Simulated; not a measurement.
## Puckered SnS monolayer in a perpendicular field

Wanted: the out-of-plane response of the puckered SnS monolayer. A positive field points along +c.

Program: an electronic-structure code. Level of theory: plane-wave DFT, PBE-D3(BJ), built-in PAW, in the first sound run; inputs show where later runs differ. Results are calculated unless marked as measured.

## 1. Starting point

The cell holds 4 atoms: 2 Sn and 2 S. Its edges and angles: a = 4.300 Å, b = 4.080 Å, c = 20.638 Å, α = 90.0°, β = 90.0°, γ = 90.0°. Vacuum lies along c.

As a file:

```cif
data_structure
_symmetry_space_group_name_H-M 'P 1'
_symmetry_Int_Tables_number 1
_cell_length_a 4.3000
_cell_length_b 4.0800
_cell_length_c 20.6376
_cell_angle_alpha 90.000
_cell_angle_beta 90.000
_cell_angle_gamma 90.000
_cell_volume 362.07
loop_
_atom_site_label
_atom_site_type_symbol
_atom_site_fract_x
_atom_site_fract_y
_atom_site_fract_z
_atom_site_occupancy
Sn1 Sn 0.06000 0.00000 0.43610 1
S2 S 0.44000 0.50000 0.44094 1
S3 S 0.94000 0.00000 0.55906 1
Sn4 Sn 0.56000 0.50000 0.56390 1
```

## 2. Relaxation

The starting cell is a guess, so the in-plane lattice and the atoms are relaxed first, with the slab cut off from its images along the normal. The program lengthens the vector along the normal by itself, so c and the volume that it reports differ from the typed ones.

Contents of input.yaml:

```yaml
crystal:
  lattice:
    - [4.3, 0.0, 0.0]
    - [0.0, 4.08, 0.0]
    - [0.0, 0.0, 20.6376]
  atoms:
    - { symbol: Sn, position: [0.06, 0.0, 0.4360972206] }
    - { symbol: S, position: [0.44, 0.5, 0.4409427453] }
    - { symbol: S, position: [0.94, 0.0, 0.5590572547] }
    - { symbol: Sn, position: [0.56, 0.5, 0.5639027794] }
  periodic: [true, true, false]
kpoints:
  mp_grid: { grid: [8, 8, 1] }
hamiltonian:
  xc: pbe
  dispersion: d3bj
scf:
  occupations: { method: fermi_dirac, width: 0.05 }
  convergence: { dr2_threshold: 1.0e-09 }
relax:
  f_tol: 0.004
  max_steps: 90
  cell: {}
output:
  write_potential: true
  write_density: true
  volumetric_format: npy
```

Run with:

```bash
> dft run input.yaml --threads 2 --pin off --max-ram 3072MiB --backend cpu --events-out ev --progress --plain --runs-dir out
```

Numbers of over 12 decimals in the logs are rounded to 6 here.

Output:

```text
Warning: crystal.periodic: the lattice vector that does not repeat stood 0.000° off the slab's normal, 20.638 Å along it as the deck builds it. The run solves the slab on a vector along the normal, 29.075 Å long, with every atom where it was (on the deck's vector they left 18.00 Å outside them, and the widest stretch free of ions among them is 2.44 Å). A fractional position that the run reports is one of the run's ce [...]
Warning: relax.cell: scf.convergence.dr2_threshold = 1e-9 eV is looser than the 2.50455619835e-10 eV advised for a relaxation that steers and ends on the stress (1e-10 eV for each atom of the cell: 4, times the square of relax.cell.stress_2d_tol = 0.05 N/m over 12.6 Å (the atoms' height at the walk's start and 5 Å past either face), 3.956e-2 GPa, over a crystal's default 0.05). What an SCF threshold leaves in a stress goes as its square root, and in the free energy as the threshold itself, and one threshold admits the most on a small cell: [figures from the program's tests cut] Set scf.convergence.dr2_threshold to 2.50455619835e-10 eV or tighter. [rest of the remark cut]
crystal.periodic: the lattice vector that does not repeat stood 0.000° off the slab's normal, 20.638 Å along it as the deck builds it. The run solves the slab on a vector along the normal, 29.075 Å long, with every atom where it was (on the deck's vector they left 18.00 Å outside them, and the widest stretch free of ions among them is 2.44 Å). A fractional position that the run reports is one of the run's cell, which [...]
Engine: dft, x86_64-unknown-linux-gnu
Pseudopotentials: kind: paw
Pseudopotential: Sn, paw, valence charge 14, recommended cutoff 420 eV (normal), Sn.paw
Pseudopotential: S, paw, valence charge 6, recommended cutoff 420 eV (normal), S.paw
Functional definition: PBE
  parameter kappa = 0.804
  parameter beta = 0.066725
  exchange = pbe_x(kappa = kappa, mu = beta*pi^2/3)
  correlation = pbe_c(beta = beta)
Crystal: 4 atoms, lattice volume = 510.095 Å³
Basis set: ecut = 420 eV, 9943 PW (Γ), exchange–correlation on 60×60×400 points (8 copies of the dense FFT grid, shifted against one another)
Bands: 24, of which v1, the nominal top of the filled ones, is band 20 counted from 1 (19 counted from 0)
Symmetry: 4 space group operations
Space group: Pmn21 (ITA 31), of the structure as read, at distance tolerance 8.0e-5 Å
k-points: 25 of 64 (time reversal used)
Non-local potential: Sn, projectors of the file, l = 0: 2, l = 1: 2, l = 2: 2, l = 3: 2
Non-local potential: S, projectors of the file, l = 0: 2, l = 1: 2, l = 2: 2
PAW form: soft (Blöchl's): semilocal exchange-correlation on the pseudo side does not see the compensation charge
PAW one-centre angular grid: Sn, 590 points (default); XC on 64 Gauss nodes
PAW one-centre angular grid: S, 110 points (default); XC on 64 Gauss nodes
Initial density: superposition of atomic densities (neutral atoms: chi_scale 0, normalization atom), corrected by the library's trained network
Initial wavefunctions: pseudopotential atomic-orbital guess
Functional: x = pbe(κ = 0.804, μ = 0.219515), c = pbe(β = 0.066725)
SCF iter   1: F=—  HF=-13854.916805 eV  |F-HF|=—  |Δ(HF+E_count)|=         —  Δρ=9.78e-4  dr2=8.79e-3  ethr=1.77e-3  ⟨swp⟩=11.6  Hψ=4274  notcnv=0
preconditioner: auto → Resta (q_TF=auto, 1.785 Å⁻¹)  ε∞=1.4  [insulator: Δε(μ)=1.509 eV  Ē_g=16.168 eV  σ=0.050 eV  W_gap=1.00  n_scr=52 (ndim 8)  ℏωp=10.4 eV  f_vac=0.757  D(μ)=0.00/eV (n_scr^D=0)  ε∞_Penn≈1.4  vacuum switching on, ρ_ref=1.9e-2 e/Å³]
SCF iter   2: F=—  HF=-13854.914088 eV  |F-HF|=—  |Δ(HF+E_count)|=   2.72e-3  Δρ=4.79e-4  dr2=1.70e-3  ethr=2.20e-5  ⟨swp⟩=3.0  Hψ=1499  notcnv=0
SCF iter   3: F=—  HF=-13854.914006 eV  |F-HF|=—  |Δ(HF+E_count)|=   8.20e-5  Δρ=2.13e-4  dr2=2.79e-4  ethr=4.24e-6  ⟨swp⟩=3.4  Hψ=1322  notcnv=0
SCF iter   4: F=—  HF=-13854.914142 eV  |F-HF|=—  |Δ(HF+E_count)|=   1.36e-4  Δρ=7.92e-5  dr2=5.45e-5  ethr=6.97e-7  ⟨swp⟩=2.6  Hψ=1250  notcnv=0
SCF iter   5: F=—  HF=-13854.914220 eV  |F-HF|=—  |Δ(HF+E_count)|=   7.81e-5  Δρ=2.75e-5  dr2=4.54e-6  ethr=1.36e-7  ⟨swp⟩=3.3  Hψ=1236  notcnv=0
SCF iter   6: F=—  HF=-13854.914227 eV  |F-HF|=—  |Δ(HF+E_count)|=   6.54e-6  Δρ=8.70e-6  dr2=4.65e-7  ethr=1.14e-8  ⟨swp⟩=3.4  Hψ=1349  notcnv=0
SCF iter   7: F=—  HF=-13854.914202 eV  |F-HF|=—  |Δ(HF+E_count)|=   2.50e-5  Δρ=1.90e-6  dr2=2.48e-8  ethr=1.16e-9  ⟨swp⟩=3.5  Hψ=1359  notcnv=0
SCF iter   8: F=—  HF=-13854.914202 eV  |F-HF|=—  |Δ(HF+E_count)|=   1.00e-8  Δρ=6.49e-7  dr2=2.31e-9  ethr=6.21e-11  ⟨swp⟩=2.9  Hψ=1280  notcnv=0
SCF iter   9: F=-13854.914202 eV  HF=-13854.914202 eV  |F-HF|=5.64e-10  |Δ(HF+E_count)|=   1.35e-9  Δρ=1.21e-7  dr2=7.84e-11  ethr=2.50e-12  ⟨swp⟩=12.0  Hψ=4874  notcnv=0
SCF 1 converged in 9 iterations: F = -13854.914202 eV  dr2 = 7.84e-11
  greatest PAW one-centre occupation: 0.992 electrons in one spin orbital (limit 2), on the Sn atom at site 3 (counted from 0), in its partial waves of l = 2
relax step   1: F+E_penalty+E_count = -13854.91420162 eV  Δ(F+E_penalty+E_count) = +0.000e0 eV  max|allowed force component| = 6.266e-1 eV/Å  Δτ_max = 0.0000 Å  P = +1.928 N/m  Ω = 510.095 Å³  fix = [c, alpha, beta]  reactions: c +0.000 N/m  (9 SCF iters, accepted)
Crystal: 4 atoms, lattice volume = 511.597 Å³
Basis set: ecut = 420 eV, 9975 PW (Γ), exchange–correlation on 60×60×400 points (8 copies of the dense FFT grid, shifted against one another)
Initial density: handed on by an earlier stage of this run
Initial wavefunctions: those handed on with the density
iter 1 solved again at ethr=4.49e-4 eV; its pass at ethr=3.10e-3 eV (dr2=1.79e-1 eV) is discarded
SCF iter   1: F=—  HF=-13855.106281 eV  |F-HF|=—  |Δ(HF+E_count)|=         —  Δρ=4.58e-3  dr2=1.80e-1  ethr=4.49e-4  ⟨swp⟩=2.0  Hψ=5058  notcnv=0
preconditioner: auto → Resta (q_TF=auto, 1.784 Å⁻¹)  ε∞=1.4  [insulator: Δε(μ)=1.648 eV  Ē_g=15.841 eV  σ=0.050 eV  W_gap=1.00  n_scr=52 (ndim 8)  ℏωp=10.4 eV  f_vac=0.749  D(μ)=0.00/eV (n_scr^D=0)  ε∞_Penn≈1.4  vacuum switching on, ρ_ref=1.8e-2 e/Å³]
SCF iter   2: F=—  HF=-13855.072304 eV  |F-HF|=—  |Δ(HF+E_count)|=   3.40e-2  Δρ=2.87e-3  dr2=4.45e-2  ethr=4.49e-4  ⟨swp⟩=4.3  Hψ=1488  notcnv=0
SCF iter   3: F=—  HF=-13855.066804 eV  |F-HF|=—  |Δ(HF+E_count)|=   5.50e-3  Δρ=1.25e-3  dr2=8.25e-3  ethr=1.11e-4  ⟨swp⟩=3.9  Hψ=1370  notcnv=0
SCF iter   4: F=—  HF=-13855.066339 eV  |F-HF|=—  |Δ(HF+E_count)|=   4.65e-4  Δρ=5.21e-4  dr2=1.28e-3  ethr=2.06e-5  ⟨swp⟩=2.6  Hψ=912  notcnv=0
SCF iter   5: F=—  HF=-13855.066293 eV  |F-HF|=—  |Δ(HF+E_count)|=   4.63e-5  Δρ=1.12e-4  dr2=5.90e-5  ethr=3.20e-6  ⟨swp⟩=3.0  Hψ=1288  notcnv=0
[...]
preconditioner: auto → Resta (q_TF=auto, 1.784 Å⁻¹)  ε∞=1.4  [insulator: Δε(μ)=1.655 eV  Ē_g=15.979 eV  σ=0.050 eV  W_gap=1.00  n_scr=52 (ndim 8)  ℏωp=10.4 eV  f_vac=0.755  D(μ)=0.00/eV (n_scr^D=0)  ε∞_Penn≈1.4  vacuum switching on, ρ_ref=1.9e-2 e/Å³]
SCF iter   2: F=—  HF=-13855.083746 eV  |F-HF|=—  |Δ(HF+E_count)|=   1.24e-3  Δρ=4.45e-4  dr2=1.07e-3  ethr=1.31e-5  ⟨swp⟩=3.5  Hψ=1218  notcnv=0
SCF iter   3: F=—  HF=-13855.083583 eV  |F-HF|=—  |Δ(HF+E_count)|=   1.64e-4  Δρ=1.88e-4  dr2=2.21e-4  ethr=2.68e-6  ⟨swp⟩=3.2  Hψ=1065  notcnv=0
SCF iter   4: F=—  HF=-13855.083557 eV  |F-HF|=—  |Δ(HF+E_count)|=   2.56e-5  Δρ=4.91e-5  dr2=1.04e-5  ethr=5.52e-7  ⟨swp⟩=2.8  Hψ=908  notcnv=0
SCF iter   5: F=—  HF=-13855.083529 eV  |F-HF|=—  |Δ(HF+E_count)|=   2.84e-5  Δρ=1.43e-5  dr2=8.91e-7  ethr=2.60e-8  ⟨swp⟩=3.2  Hψ=1216  notcnv=0
SCF iter   6: F=—  HF=-13855.083506 eV  |F-HF|=—  |Δ(HF+E_count)|=   2.26e-5  Δρ=3.18e-6  dr2=4.63e-8  ethr=2.23e-9  ⟨swp⟩=3.2  Hψ=1149  notcnv=0
SCF iter   7: F=—  HF=-13855.083506 eV  |F-HF|=—  |Δ(HF+E_count)|=   1.82e-8  Δρ=6.39e-7  dr2=1.63e-9  ethr=1.16e-10  ⟨swp⟩=3.4  Hψ=1313  notcnv=0
SCF iter   8: F=-13855.083506 eV  HF=-13855.083506 eV  |F-HF|=1.13e-10  |Δ(HF+E_count)|=   1.26e-9  Δρ=1.75e-7  dr2=1.11e-10  ethr=2.50e-12  ⟨swp⟩=11.3  Hψ=4691  notcnv=0
SCF 3 converged in 8 iterations: F = -13855.083506 eV  dr2 = 1.11e-10
relax step   3: F+E_penalty+E_count = -13855.08350605 eV  Δ(F+E_penalty+E_count) = -1.717e-2 eV  max|allowed force component| = 7.097e-2 eV/Å  Δτ_max = 0.0340 Å  P = +0.044 N/m  Ω = 512.190 Å³  energy of the carried Pulay correction = -8.040e-5 eV  fix = [c, alpha, beta]  reactions: c +0.000 N/m  (8 SCF iters, accepted)
[...]
relax step   4: F+E_penalty+E_count = -13855.08536960 eV  Δ(F+E_penalty+E_count) = -1.864e-3 eV  max|allowed force component| = 3.794e-2 eV/Å  Δτ_max = 0.0157 Å  P = -0.113 N/m  Ω = 517.044 Å³  energy of the carried Pulay correction = -2.654e-4 eV  fix = [c, alpha, beta]  reactions: c +0.000 N/m  (7 SCF iters, accepted)
[...]
relax step   5: F+E_penalty+E_count = -13855.08607122 eV  Δ(F+E_penalty+E_count) = -7.016e-4 eV  max|allowed force component| = 7.689e-3 eV/Å  Δτ_max = 0.0094 Å  P = -0.047 N/m  Ω = 516.985 Å³  energy of the carried Pulay correction = -2.632e-4 eV  fix = [c, alpha, beta]  reactions: c +0.000 N/m  (7 SCF iters, accepted)
[...]
relax step   6: F+E_penalty+E_count = -13855.08632806 eV  Δ(F+E_penalty+E_count) = -2.568e-4 eV  max|allowed force component| = 6.458e-3 eV/Å  Δτ_max = 0.0043 Å  P = +0.027 N/m  Ω = 516.097 Å³  energy of the carried Pulay correction = -2.294e-4 eV  fix = [c, alpha, beta]  reactions: c +0.000 N/m  (7 SCF iters, accepted)
[...]
relax step   7: F+E_penalty+E_count = -13855.08637643 eV  Δ(F+E_penalty+E_count) = -4.838e-5 eV  max|allowed force component| = 1.092e-3 eV/Å  Δτ_max = 0.0017 Å  P = -0.005 N/m  Ω = 516.517 Å³  energy of the carried Pulay correction = -2.454e-4 eV  fix = [c, alpha, beta]  reactions: c +0.000 N/m  (6 SCF iters, accepted)
Initial wavefunctions: pseudopotential atomic-orbital guess (no wavefunctions were taken with the density)
iter 1 solved again at ethr=8.89e-7 eV; its pass at ethr=3.10e-3 eV (dr2=3.56e-4 eV) is discarded
SCF iter   1: F=—  HF=-13855.086703 eV  |F-HF|=—  |Δ(HF+E_count)|=         —  Δρ=8.08e-6  dr2=5.85e-8  ethr=8.89e-7  ⟨swp⟩=5.1  Hψ=6111  notcnv=0
eigensolver tolerance schedule: the retry pair's looser diagonalisation over-reported the residual by 6073.71 of it (diagonalisation noise at an unbounded share of the residual, at the tolerance the schedule requests for it); recorded, not acted on — ethr = c·dr2/N_el stays at c = 1.0e-1
SCF iter   2: F=—  HF=-13855.086604 eV  |F-HF|=—  |Δ(HF+E_count)|=   9.87e-5  Δρ=3.75e-6  dr2=2.05e-8  ethr=1.46e-10  ⟨swp⟩=5.1  Hψ=2275  notcnv=0
SCF iter   3: F=—  HF=-13855.086605 eV  |F-HF|=—  |Δ(HF+E_count)|=   9.89e-7  Δρ=1.92e-6  dr2=3.17e-9  ethr=5.12e-11  ⟨swp⟩=3.0  Hψ=1238  notcnv=0
SCF iter   4: F=—  HF=-13855.086605 eV  |F-HF|=—  |Δ(HF+E_count)|=   5.41e-7  Δρ=6.01e-7  dr2=1.13e-9  ethr=2.50e-12  ⟨swp⟩=16.0  Hψ=5531  notcnv=0
SCF iter   5: F=-13855.086606 eV  HF=-13855.086606 eV  |F-HF|=6.14e-9  |Δ(HF+E_count)|=   9.95e-8  Δρ=1.15e-7  dr2=2.52e-11  ethr=2.50e-12  ⟨swp⟩=10.1  Hψ=3944  notcnv=0
SCF 8 converged in 5 iterations: F = -13855.086606 eV  dr2 = 2.52e-11
  greatest PAW one-centre occupation: 0.992 electrons in one spin orbital (limit 2), on the Sn atom at site 0 (counted from 0), in its partial waves of l = 2
relax step   8: F+E_penalty+E_count = -13855.08660558 eV  Δ(F+E_penalty+E_count) = -2.291e-4 eV  max|allowed force component| = 1.216e-3 eV/Å  Δτ_max = 0.0000 Å  P = -0.007 N/m  Ω = 516.517 Å³  fix = [c, alpha, beta]  reactions: c +0.000 N/m  stress off target by 1.55e-2 N/m on what of the cell is left free  SCF on the basis re-selected at this cell (its energy is not comparable with the rows above)  (5 SCF iters)
basis re-selected at this cell: Δ(F+E_penalty+E_count) = -2.291e-4 eV, ΔP = -0.002 N/m vs the last step (what re-selecting the basis moved, of the pressure what is left beyond the Pulay correction that the steps carried, after the strain that the cell walked since its last selection, with what the two solves' SCF thresholds leave and, on support functions, any second-order correction that the steps lacked; it is no m [...]
SCF converged after 5 iterations
Free energy (F): -13855.086606 eV
Harris-Foulkes:  -13855.086606 eV  (|F-HF|=6.14e-9)
Internal energy: -13855.086606 eV  (E = F + TS)
E sigma→0 (E₀):  -13855.086606 eV
Fermi energy:    -3.887705 eV
--- Per-component energies (eV) ---
  E_band       = -702.829593
  E_kinetic    = 581.942628
  E_local      = -47921.472624  (includes V_loc(G=0)·N_el)
  E_nonlocal   = -8.444564
  E_hartree    = 23861.005006
  E_xc         = -959.227145
  E_vxc        = -365.852560  (∫ρ·V_xc dr)
  E_paw        = -9467.456802  (= ΣΔE_a)
  E_vpaw       = -711.012961  (= ΣTr[D̂ρ^β])
  E_aug_tail   = 0.000002  (compensation charges beyond the density's cutoff)
  E_ewald      = 20059.464205
  E_disp       = -0.897312  (pairwise vdW)
  E_smearing   = -0.000000  (= −TS)
  E_closure    = 0.000000  (closes the sum)
  Σ components = -13855.086606   (vs F -13855.086606, Δ=0.00e0)
--- Forces (eV/Å), atoms counted from 1 ---
  atom   1  Sn    -0.00028416    -0.00000000     0.00121609
  atom   2  S      0.00028442     0.00000000     0.00017744
  atom   3  S      0.00028442     0.00000000    -0.00017744
  atom   4  Sn    -0.00028416    -0.00000000    -0.00121609
  max |Σ_I F_I| component: 5.28e-7 eV/Å
--- 2D stress c σ (N/m, compression-positive) ---
        0.001831       0.000000       0.000000
        0.000000      -0.015524       0.000000
        0.000000       0.000000       0.000000
  P = ½ c Tr σ = -0.0068 N/m
--- Band table (eV; the first three rows and the last of 25) ---
  k-point 0: bands = [... 16 lower, -7.5522, -6.2669, -6.1789, -4.7329, -2.9409, -1.3997, -0.9966, -0.7247]
  k-point 1: bands = [... 16 lower, -7.4314, -6.2483, -5.9445, -4.8295, -2.8046, -1.2475, -1.0836, -0.9430]
  k-point 2: bands = [... 16 lower, -7.1122, -6.2000, -5.4894, -5.1074, -2.4112, -2.3295, -1.2975, -1.0369]
  k-point 24: bands = [... 16 lower, -7.7730, -7.7730, -5.9848, -5.9848, -1.1741, -1.1741, -0.3804, -0.3804]
  the weakly bound empty levels are not read free of the cell's end (no_gap_told)
--- Relaxed structure (7 steps of the walk, 7 accepted, 1 SCFs on fresh bases) ---
  F+E_penalty+E_count = -13855.08660558 eV   max|allowed force component| = 1.216e-3 eV/Å   (the final SCF, on the basis selected at the relaxed cell)
  cell:  # Å, volume = 516.5167 Å³
    - [4.380845, 0.0, 0.0]
    - [0.0, 4.055121, 0.0]
    - [0.0, 0.0, 29.075200]
  atoms:
    - { symbol: Sn, position: [0.049194, 0, 0.304206] }
    - { symbol: S, position: [0.450806, 0.500000, 0.317572] }
    - { symbol: S, position: [0.950806, 0, 0.392228] }
    - { symbol: Sn, position: [0.549194, 0.500000, 0.405595] }
```

It took 4.8 min on 2 threads of AMD EPYC 7R43, shared host; peak memory 0.75 GiB.

Step by step:

```tsv
step	energy less that of the first step (eV)	largest force component (eV/Å)	volume (Å³)
1	0.0000	0.6266	510.10
2	-0.1521	0.2819	511.60
3	-0.1693	0.0710	512.19
4	-0.1712	0.0379	517.04
5	-0.1719	0.0077	516.98
6	-0.1721	0.0065	516.10
7	-0.1722	0.0011	516.52
8*	-0.1724	0.0012	516.52
```

Relaxation steps marked * repeat the geometry before them on a plane-wave basis chosen anew for their cell, so energy and pressure can jump there.

Forces are held to the 4 operations that the run works with; a distortion that breaks them can't arise in this run.

```tsv
cell as run	before	after	change
a (Å)	4.300	4.381	+1.9 %
b (Å)	4.080	4.055	-0.6 %
```

The atoms that moved most (Å, along periodic axes as changes of fractional coordinates times the final cell, across vacuum about the mean position):

```tsv
atom	dx	dy	dz	length
Sn4	-0.047	0.000	0.155	0.162
Sn1	-0.047	0.000	-0.155	0.162
S3	0.047	0.000	-0.133	0.142
S2	0.047	0.000	0.133	0.142
```

Final coordinates:

```xyz
4
Lattice="4.3808 0.0000 0.0000 0.0000 4.0551 0.0000 0.0000 0.0000 29.0752" Properties=species:S:1:pos:R:3
Sn    0.2155    0.0000    8.8448
S     1.9749    2.0276    9.2335
S     4.1653    0.0000   11.4041
Sn    2.4059    2.0276   11.7928
```

The lattice constant a goes from 4.300 to 4.381 Å.

[end of part 1 of 3]

[Logs are printed without paths, hosts, clocks, repeated set-up lines and the standing remarks that a program may print on its own settings, such as how far it seeks lower states.]

[Hosts, paths, dates, database ids (printed as entryN), source tags and the programs' standing remarks are cut or masked in the printed files.]

[Maps of the electrostatic potential energy from the program leave out the sawtooth potential of an applied field or a dipole correction, so their vacuum need not be flat; planar profiles and work functions include it.]
